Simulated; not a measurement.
# GeCl2 (model cell, started as CdI2 type): phonons and vibrational spectra

Wanted: phonon frequencies of GeCl2 (model cell, started as CdI2 type) and what follows from them.

Main program and level: unnamed code; DFT PBEsol, scalar-relativistic, plane waves, PAW.

The structure was built from a prototype and need not be the compound's stable phase.

**1. Set-up**

It takes space group P-3m1 (No. 164, trigonal). The conventional cell has a = 3.930 Å, b = 3.930 Å, c = 6.366 Å, α = 90.00°, β = 90.00°, γ = 120.00°. Ge has 6 Cl at 2.77 Å nearest. Nearest to Cl lie 3 Ge at 2.77 Å. Farther neighbours and most contacts between anions are not listed.

**2. Coarse relaxation**

A rough relaxation comes first, because large forces or stress need no tight tolerances yet.

input.yaml

```yaml
crystal:
  lattice:
    - [3.9295, 0.0, 0.0]
    - [-1.96475, 3.40305, 0.0]
    - [0.0, 0.0, 6.36579]
  atoms:
    - { symbol: Ge, position: [0.0, 0.0, 0.0] }
    - { symbol: Cl, position: [0.333333, 0.666667, 0.25] }
    - { symbol: Cl, position: [0.666667, 0.333333, 0.75] }
kpoints:
  mp_grid: { grid: [6, 6, 4] }
hamiltonian:
  xc: pbesol
scf:
  occupations: { method: gaussian, width: 0.1 }
output:
  forces: true
  stress: true
  eigenvalues: true
relax:
  adjacent_minimum: "off"
  f_tol: 0.05
  max_steps: 80
  cell: { stress_tol: 0.5 }
```

On the command line:

```bash
> dft run input.yaml --threads 4 --pin off --max-ram 7168MiB --backend cpu --events-out ev --progress --plain --runs-dir out
```

Numbers of over 12 decimals in the logs are rounded to 6 here.

Output:

```text
[...]
F+E_penalty+E_count = -6377.36751176 eV   max|allowed force component| = 1.186e-2 eV/Å   (the final SCF, on the basis selected at the relaxed cell)
  cell:  # Å, volume = 82.0887 Å³
    - [3.879071, 0, 0]
    - [-1.939536, 3.359374, 0]
    - [0, 0, 6.299369]
  atoms:
    - { symbol: Ge, position: [0, 0, 0] }
    - { symbol: Cl, position: [0.333333, 0.666667, 0.231014] }
    - { symbol: Cl, position: [0.666667, 0.333333, 0.768986] }
[key lines of the parts left out:]
SCF converged after 4 iterations
Free energy (F): -6377.367512 eV
Fermi energy:    3.774127 eV
P = ⅓ Tr σ = -0.3006 GPa (-3.006 kbar)
```

It took 2.9 s on 4 threads of Arm Neoverse V1, shared host; peak memory 0.38 GiB; 10 s of CPU time.

Step by step:

```
step  energy less that of the first step (eV)  largest force component (eV/Å)  pressure (GPa)  volume (Å³)
   1                                   0.0000                          0.7363           -3.87        85.13
   2                                  -0.1157                          0.2941            1.00        82.83
   3                                  -0.1346                          0.0119           -0.30        82.09
  4*                                  -0.1344                          0.0119           -0.30        82.09
```

Relaxation steps marked * repeat the geometry before them on a plane-wave basis chosen anew for their cell, so energy and pressure can jump there.

Forces are held to the 12 operations that the run works with; a distortion that breaks them can't arise in this run.

```
conventional cell, symmetrised  before  after  change
                         a (Å)   3.930  3.879  -1.3 %
                         b (Å)   3.930  3.879  -1.3 %
                         c (Å)   6.366  6.299  -1.0 %
              volume (Å³/atom)   28.38  27.36  -3.6 %
```

The atoms that moved most (Å, as changes of fractional coordinates times the final cell):

```
atom     dx     dy      dz  length
 Cl2  0.000  0.000  -0.120   0.120
 Cl3  0.000  0.000   0.120   0.120
```

Final coordinates:

```xyz
3
Lattice="3.8791 0.0000 0.0000 -1.9395 3.3594 0.0000 0.0000 0.0000 6.2994" Properties=species:S:1:pos:R:3 pbc="T T T"
Ge    0.0000    0.0000    0.0000
Cl    0.0000    2.2396    1.4552
Cl    1.9395    1.1198    4.8441
```

Numbers from this step:

- pressure: -0.3006 GPa
- gap on the k-mesh: 2.312 eV
- volume per atom: 27.36 Å³
- direct gap on mesh: 2.768 eV

In this step the volume went from 28.38 to 27.36 Å³/atom.

**3. Bringing the structure to rest**

The cell and atoms are relaxed, since residual forces and stress would shift the frequencies.

input.yaml

```yaml
crystal:
  lattice:
    - [3.8790710142, 0.0, 0.0]
    - [-1.9395355071, 3.3593740414, 0.0]
    - [0.0, 0.0, 6.2993688566]
  atoms:
    - { symbol: Ge, position: [0.0, 0.0, 0.0] }
    - { symbol: Cl, position: [0.3333333333, 0.6666666667, 0.2310143712] }
    - { symbol: Cl, position: [0.6666666667, 0.3333333333, 0.7689856288] }
kpoints:
  mp_grid: { grid: [9, 9, 4] }
hamiltonian:
  xc: pbesol
scf:
  occupations: { method: gaussian, width: 0.02 }
output:
  forces: true
  stress: true
  eigenvalues: true
  write_density: true
  write_potential: true
  elf: true
  volumetric_format: npy
relax:
  adjacent_minimum: "off"
  f_tol: 0.005
  max_steps: 80
  cell: { stress_tol: 0.05 }
```

Output:

```text
[...]
Crystal: 3 atoms, lattice volume = 82.089 Å³
Basis set: ecut = 420 eV, 1641 PW (Γ), exchange–correlation on 54×54×90 points (8 copies of the dense FFT grid, shifted against one another)
Bands: 18, of which v1, the nominal top of the filled ones, is band 14 counted from 1 (13 counted from 0)
Symmetry: 12 space group operations
[...]
k-points: 43 of 324
[...]
SCF iter   1: F=—  HF=-6377.371696 eV  |F-HF|=—  |Δ(HF+E_count)|=         —  Δρ=3.25e-3  dr2=1.46e-2  ethr=1.77e-3  ⟨swp⟩=6.8  Hψ=3942  notcnv=0
[...]
SCF iter   7: F=-6377.367870 eV  HF=-6377.367870 eV  |F-HF|=4.31e-8  |Δ(HF+E_count)|=   1.49e-7  Δρ=3.67e-6  dr2=2.28e-8  ethr=3.57e-10  ⟨swp⟩=9.5  Hψ=5430  notcnv=0
SCF 1 converged in 7 iterations: F = -6377.367870 eV  dr2 = 2.28e-8
[...]
relax step   1: F+E_penalty+E_count = -6377.36786966 eV  Δ(F+E_penalty+E_count) = +0.000e0 eV  max|allowed force component| = 1.219e-2 eV/Å  Δτ_max = 0.0000 Å  P = -0.304 GPa  Ω = 82.089 Å³  (7 SCF iters, dr2 threshold 1.00e-7 eV, accepted)
Crystal: 3 atoms, lattice volume = 81.059 Å³
Basis set: ecut = 420 eV, 1617 PW (Γ), exchange–correlation on 54×54×90 points (8 copies of the dense FFT grid, shifted against one another)
[...]
SCF iter   6: F=-6377.369224 eV  HF=-6377.369224 eV  |F-HF|=4.01e-8  |Δ(HF+E_count)|=   5.43e-7  Δρ=4.02e-6  dr2=1.99e-8  ethr=1.07e-9  ⟨swp⟩=9.2  Hψ=5321  notcnv=0
SCF 2 converged in 6 iterations: F = -6377.369224 eV  dr2 = 1.99e-8
relax step   2: F+E_penalty+E_count = -6377.36922397 eV  Δ(F+E_penalty+E_count) = -1.354e-3 eV  max|allowed force component| = 7.987e-4 eV/Å  Δτ_max = 0.0112 Å  P = -0.040 GPa  Ω = 81.059 Å³  energy of the carried Pulay correction = +4.996e-5 eV  (6 SCF iters, dr2 threshold 3.00e-7 eV, accepted)
Crystal: 3 atoms, lattice volume = 80.877 Å³
Basis set: ecut = 420 eV, 1581 PW (Γ), exchange–correlation on 54×54×90 points (8 copies of the dense FFT grid, shifted against one another)
[...]
SCF iter   6: F=-6377.369258 eV  HF=-6377.369258 eV  |F-HF|=1.59e-9  |Δ(HF+E_count)|=   2.26e-8  Δρ=7.63e-7  dr2=6.74e-10  ethr=2.56e-11  ⟨swp⟩=7.2  Hψ=4142  notcnv=0
SCF 3 converged in 6 iterations: F = -6377.369258 eV  dr2 = 6.74e-10
relax step   3: F+E_penalty+E_count = -6377.36925793 eV  Δ(F+E_penalty+E_count) = -3.396e-5 eV  max|allowed force component| = 1.054e-3 eV/Å  Δτ_max = 0.0025 Å  P = -0.005 GPa  Ω = 80.877 Å³  energy of the carried Pulay correction = +5.883e-5 eV  (6 SCF iters, dr2 threshold 7.16e-9 eV, accepted)
[...]
SCF iter   4: F=-6377.369199 eV  HF=-6377.369199 eV  |F-HF|=4.37e-11  |Δ(HF+E_count)|=  7.37e-11  Δρ=1.38e-7  dr2=2.31e-11  ethr=1.00e-12  ⟨swp⟩=4.1  Hψ=3855  notcnv=0
SCF 4 converged in 4 iterations: F = -6377.369199 eV  dr2 = 2.31e-11
relax step   4: F+E_penalty+E_count = -6377.36919925 eV  Δ(F+E_penalty+E_count) = +5.869e-5 eV  max|allowed force component| = 1.044e-3 eV/Å  Δτ_max = 0.0000 Å  P = -0.005 GPa  Ω = 80.877 Å³  stress off target by 1.11e-2 GPa  SCF on the basis re-selected at this cell (its energy is not comparable with the rows above)  (4 SCF iters)
[...]
SCF converged after 4 iterations
Free energy (F): -6377.369199 eV
[...]
Internal energy: -6377.369199 eV  (E = F + TS)
E sigma→0 (E₀):  -6377.369199 eV
Fermi energy:    3.942702 eV
[...]
--- Forces (eV/Å), atoms counted from 1 ---
  atom   1  Ge     0.00000000     0.00000000     0.00000000
  atom   2  Cl    -0.00000000     0.00000000    -0.00104396
  atom   3  Cl     0.00000000    -0.00000000     0.00104396
  max |Σ_I F_I| component: 2.17e-19 eV/Å
--- Stress (GPa, compression-positive) ---
       -0.001932       0.000000      -0.000000
        0.000000      -0.001932       0.000000
       -0.000000       0.000000      -0.011093
  P = ⅓ Tr σ = -0.0050 GPa (-0.050 kbar)
--- Band table (eV; the first three rows and the last of 43) ---
  k-point 0: bands = [... 10 lower, 0.7734, 0.7734, 1.0999, 1.7133, 5.2546, 6.7127, 6.7127, 10.2895]
  k-point 1: bands = [... 10 lower, 0.7042, 0.7999, 0.7999, 2.1188, 5.1886, 6.6791, 6.6791, 10.6030]
  k-point 2: bands = [... 10 lower, 0.6908, 0.8178, 0.8178, 2.3719, 5.1196, 6.6461, 6.6461, 11.1608]
  k-point 42: bands = [... 10 lower, -0.8342, 0.8651, 0.8651, 2.7657, 7.0456, 7.0456, 7.7244, 11.6612]
--- Relaxed structure (3 steps of the walk, 3 accepted, 1 SCFs on fresh bases) ---
[...]
cell:  # Å, volume = 80.8774 Å³
    - [3.851801, 0, 0]
    - [-1.925901, 3.335758, -9.678419131195433e-19]
    - [0, -1.814859890711603e-18, 6.294613]
  atoms:
    - { symbol: Ge, position: [0, 0, 0] }
    - { symbol: Cl, position: [0.333333, 0.666667, 0.233193] }
    - { symbol: Cl, position: [0.666667, 0.333333, 0.766807] }
```

It took 4.9 s on 4 threads; peak memory 0.41 GiB; 18 s of CPU time.

Relaxation path:

```
step  energy less that of the first step (eV)  largest force component (eV/Å)  pressure (GPa)  volume (Å³)
   1                                   0.0000                          0.0122           -0.30        82.09
   2                                  -0.0014                          0.0008           -0.04        81.06
   3                                  -0.0014                          0.0011           -0.01        80.88
  4*                                  -0.0013                          0.0010            0.00        80.88
```

Relaxation steps marked * repeat the geometry before them on a plane-wave basis chosen anew for their cell, so energy and pressure can jump there.

The run keeps the 12 symmetry operations that it works with, so distortions that break them were not tested.

```
conventional cell, symmetrised  before  after  change
                         a (Å)   3.879  3.852  -0.7 %
                         b (Å)   3.879  3.852  -0.7 %
                         c (Å)   6.299  6.295  -0.1 %
              volume (Å³/atom)   27.36  26.96  -1.5 %
```

The atoms that moved most (Å, as changes of fractional coordinates times the final cell):

```
atom     dx     dy      dz  length
 Cl2  0.000  0.000   0.014   0.014
 Cl3  0.000  0.000  -0.014   0.014
```

The relaxed structure:

```xyz
3
Lattice="3.8518 0.0000 0.0000 -1.9259 3.3358 0.0000 0.0000 0.0000 6.2946" Properties=species:S:1:pos:R:3 pbc="T T T"
Ge    0.0000    0.0000    0.0000
Cl    0.0000    2.2238    1.4679
Cl    1.9259    1.1119    4.8268
```

This step gave:

```yaml
pressure: -0.004986 GPa
gap_on_the_k_mesh: 2.354 eV
volume_per_atom: 26.96 Å³
direct_gap_on_mesh: 2.748 eV
```

ELF in the ac plane at fractional y = 0.333, with atoms of Cl within 0.2 Å of it. It is the smooth field of the valence electrons, not physical close to the nuclei.

Values, 22 rows by 14 columns, each cell a mean:
```
0.23 0.29 0.33 0.31 0.25 0.19 0.22 0.40 0.55 0.62 0.59 0.46 0.28 0.19
0.21 0.25 0.28 0.26 0.22 0.25 0.43 0.68 0.77 0.80 0.79 0.72 0.53 0.31
0.25 0.17 0.17 0.17 0.20 0.42 0.68 0.83 0.84 0.82 0.83 0.83 0.75 0.54
0.34 0.14 0.09 0.11 0.25 0.59 0.80 0.84 0.76 0.63 0.70 0.82 0.83 0.70
0.45 0.15 0.05 0.09 0.32 0.69 0.84 0.83 0.62 0.34 0.49 0.78 0.85 0.78
0.49 0.16 0.04 0.08 0.36 0.72 0.85 0.85 0.71 0.50 0.61 0.81 0.86 0.79
0.46 0.14 0.03 0.07 0.33 0.69 0.83 0.88 0.85 0.81 0.83 0.87 0.86 0.77
0.35 0.09 0.02 0.04 0.24 0.58 0.76 0.86 0.88 0.89 0.89 0.87 0.81 0.68
0.18 0.04 0.01 0.02 0.12 0.37 0.61 0.76 0.82 0.84 0.83 0.79 0.68 0.49
0.03 0.01 0.00 0.01 0.02 0.10 0.26 0.48 0.60 0.65 0.62 0.53 0.34 0.16
0.01 0.01 0.01 0.01 0.01 0.02 0.05 0.14 0.23 0.29 0.27 0.18 0.07 0.02
0.04 0.08 0.11 0.10 0.05 0.02 0.01 0.01 0.02 0.02 0.02 0.01 0.01 0.01
0.17 0.28 0.34 0.32 0.22 0.10 0.03 0.01 0.01 0.00 0.01 0.01 0.02 0.05
0.41 0.53 0.58 0.56 0.46 0.28 0.13 0.03 0.01 0.01 0.01 0.02 0.07 0.20
0.55 0.65 0.69 0.67 0.58 0.41 0.22 0.06 0.02 0.01 0.01 0.03 0.13 0.32
0.60 0.69 0.73 0.71 0.64 0.47 0.27 0.08 0.02 0.01 0.01 0.04 0.17 0.38
0.58 0.68 0.71 0.70 0.62 0.46 0.27 0.08 0.02 0.01 0.01 0.05 0.17 0.37
0.48 0.58 0.63 0.61 0.52 0.37 0.21 0.07 0.02 0.01 0.01 0.04 0.14 0.29
0.33 0.43 0.47 0.45 0.37 0.25 0.14 0.05 0.02 0.01 0.01 0.03 0.09 0.19
0.24 0.31 0.35 0.34 0.27 0.17 0.09 0.04 0.02 0.02 0.02 0.03 0.07 0.14
0.23 0.28 0.31 0.30 0.25 0.16 0.09 0.05 0.06 0.07 0.06 0.05 0.07 0.13
0.24 0.30 0.32 0.31 0.26 0.17 0.11 0.12 0.19 0.24 0.22 0.15 0.11 0.15
```
Columns run along a (3.9 Å), rows up along c (6.3 Å). Atoms in or near the plane, at fractional coordinates: Cl at (0.67, 0.77).

Valence density in the ac plane at fractional y = 0.333, with atoms of Cl within 0.2 Å of it. It is the smooth field of the valence electrons, not physical close to the nuclei.

Ten even steps from '_' (0.0 e/Å³) to '@' (1.7 e/Å³), each cell a mean:
```
__......______..........____
__________....::------::....
__________..::++##%%%%**--..
__________..--%%@@%%@@@@++::
__________..==@@##::++@@**::
__________..==@@%%==**@@**::
__________..::**@@@@@@%%==..
____________..--++**++==::__
______________..::::::..____
____________________________
____________________________
____________________________
____________________________
____________________________
____....____________________
..........__________________
....::::..__________________
....::::..__________________
..........__________________
..........__________________
__........__________________
..........__________________
```
Columns run along a (3.9 Å), rows up along c (6.3 Å). Atoms in or near the plane, at fractional coordinates: Cl at (0.67, 0.77).

Electrostatic potential energy in the ac plane at fractional y = 0.333, with atoms of Cl within 0.2 Å of it. With pseudopotentials it is smooth inside the atoms' cores, unlike the true potential.

Ten even steps from '0' (-42 eV) to '9' (9 eV), each cell a mean:
```
88888999999999
88888998878899
99999986423589
99999973000268
99999871000058
99999972000158
99999984101379
99999998655789
99999999888999
99999999999999
99999999999999
99999999999999
99999999999999
99999999999999
99999999999999
99999999999999
99889999999999
99889999999999
98889999999999
98888999999999
88888999999999
88788899999999
```
Columns run along a (3.9 Å; values clipped at the 3rd and 97th percentile), rows up along c (6.3 Å). Atoms in or near the plane, at fractional coordinates: Cl at (0.67, 0.77).

In this step the volume went from 27.36 to 26.96 Å³/atom.

**4. Tight relaxation**

Phonons need a cell at rest on their own settings, so the relaxation is repeated with tight tolerances on forces and stress, using the mesh and the filling of the phonon run that follows.

input.yaml, the sections that differ from step 3:

```yaml
crystal:
  lattice:
    - [3.8518011028, 0.0, 0.0]
    - [-1.9259005514, 3.3357576053, 0.0]
    - [0.0, 0.0, 6.2946130742]
  atoms:
    - { symbol: Ge, position: [0.0, 0.0, 0.0] }
    - { symbol: Cl, position: [0.3333333333, 0.6666666667, 0.2331927306] }
    - { symbol: Cl, position: [0.6666666667, 0.3333333333, 0.7668072694] }
scf:
  occupations: { method: fixed }
relax:
  adjacent_minimum: "off"
  f_tol: 0.001
  max_steps: 60
  cell: { stress_tol: 0.01 }
# kpoints, hamiltonian, output: as in step 3
```

Output:

```text
[...]
Crystal: 3 atoms, lattice volume = 80.877 Å³
Basis set: ecut = 420 eV, 1581 PW (Γ), exchange–correlation on 54×54×90 points (8 copies of the dense FFT grid, shifted against one another)
Bands: 18, of which v1, the nominal top of the filled ones, is band 14 counted from 1 (13 counted from 0)
Symmetry: 12 space group operations
[...]
k-points: 43 of 324
[...]
k-point 42: bands = [... 10 lower, -0.8340, 0.8658, 0.8658, 2.7671, 7.0480, 7.0480, 7.7252, 11.6616]
--- Relaxed structure (2 steps of the walk, 2 accepted, 1 SCFs on fresh bases) ---
[...]
cell:  # Å, volume = 80.8748 Å³
    - [3.852009, 0, 0]
    - [-1.926005, 3.335938, 0]
    - [0, 0, 6.293731]
  atoms:
    - { symbol: Ge, position: [0, 0, 0] }
    - { symbol: Cl, position: [0.333333, 0.666667, 0.233150] }
    - { symbol: Cl, position: [0.666667, 0.333333, 0.766850] }
[key lines of the parts left out:]
SCF converged after 7 iterations
Free energy (F): -6377.369199 eV
Fermi energy:    2.767099 eV
P = ⅓ Tr σ = 0.0018 GPa (0.018 kbar)
```

Elapsed: 3.6 s, on 4 threads; peak memory 0.4 GiB; 13 s of CPU time.

Little changed from the start: no atom moved by 0.005 Å and no cell edge by 0.1 %.

This step gave:

* pressure: 0.001757 GPa
* gap on the k-mesh: 2.352 eV

ELF in the ac plane at fractional y = 0.000, with atoms of Ge within 0.2 Å of it. It is the smooth field of the valence electrons, not physical close to the nuclei.

Ten even steps from '0' (0.00) to '9' (0.77), each cell a mean:
```
01453111124531
23543223223553
55433466533455
54323688853234
22125899974212
00125899974100
00025899974100
00014678753100
00002344431000
00000000000000
00000000000000
00000000000000
00001223211000
00013577652100
00025789874100
00025899974100
11125899974111
43224789863234
55433567643345
44543334323454
01453111124531
20354100124520
```
Columns run along a (3.9 Å), rows up along c (6.3 Å). Atoms in or near the plane, at fractional coordinates: Ge at (0.00, 0.00).

Electrostatic potential energy in the ac plane at fractional y = 0.000, with atoms of Ge within 0.2 Å of it. With pseudopotentials it is smooth inside the atoms' cores, unlike the true potential.

Ten even steps from '0' (-35 eV) to '9' (9 eV), each cell a mean:
```
00157899987410
01368999988521
44688999998764
77889999999887
88999988999998
99999998999999
99999999999999
99999999999999
99999999999999
99999999999999
99999999999999
99999999999999
99999999999999
99999999999999
99999999999999
99999999999999
99999988999999
88899998999888
55788999998865
12478999998632
00258999987410
00147899987300
```
Columns run along a (3.9 Å; values clipped at the 3rd and 97th percentile), rows up along c (6.3 Å). Atoms in or near the plane, at fractional coordinates: Ge at (0.00, 0.00).

Valence density in the ac plane at fractional y = 0.000, with atoms of Ge within 0.2 Å of it. It is the smooth field of the valence electrons, not physical close to the nuclei.

Values in e/Å³, 22 rows by 14 columns, each cell a mean:
```
25 11  2  1  0  0  0  0  0  0  0  1  4 15
 5  3  1  0  0  0  0  0  0  0  0  0  1  3
 1  1  0  0  0  0  0  0  0  0  0  0  0  1
 0  0  0  0  0  0  0  0  0  0  0  0  0  0
 0  0  0  0  0  0  0  0  0  0  0  0  0  0
 0  0  0  0  0  0  0  0  0  0  0  0  0  0
 0  0  0  0  0  0  0  0  0  0  0  0  0  0
 0  0  0  0  0  0  0  0  0  0  0  0  0  0
 0  0  0  0  0  0  0  0  0  0  0  0  0  0
 0  0  0  0  0  0  0  0  0  0  0  0  0  0
 0  0  0  0  0  0  0  0  0  0  0  0  0  0
 0  0  0  0  0  0  0  0  0  0  0  0  0  0
 0  0  0  0  0  0  0  0  0  0  0  0  0  0
 0  0  0  0  0  0  0  0  0  0  0  0  0  0
 0  0  0  0  0  0  0  0  0  0  0  0  0  0
 0  0  0  0  0  0  0  0  0  0  0  0  0  0
 0  0  0  0  0  0  0  0  0  0  0  0  0  0
 0  0  0  0  0  0  0  0  0  0  0  0  0  0
 1  0  0  0  0  0  0  0  0  0  0  0  0  0
 2  1  1  0  0  0  0  0  0  0  0  0  1  2
18  8  2  0  0  0  0  0  0  0  0  1  3 11
45 19  3  1  0  0  0  0  0  0  0  1  5 26
```
Columns run along a (3.9 Å), rows up along c (6.3 Å). Atoms in or near the plane, at fractional coordinates: Ge at (0.00, 0.00).

The largest force component left is 0.76 meV/Å and the pressure is 0.002 GPa, within the tolerances set. The cell now holds 26.96 Å³/atom.

(Part 1 of 3 ends here.)

[Logs are printed without paths, hosts, clocks, repeated set-up lines and the standing remarks that a program may print on its own settings, such as how far it seeks lower states.]

[Hosts, paths, dates, database ids (printed as entryN), source tags and the programs' standing remarks are cut or masked in the printed files.]
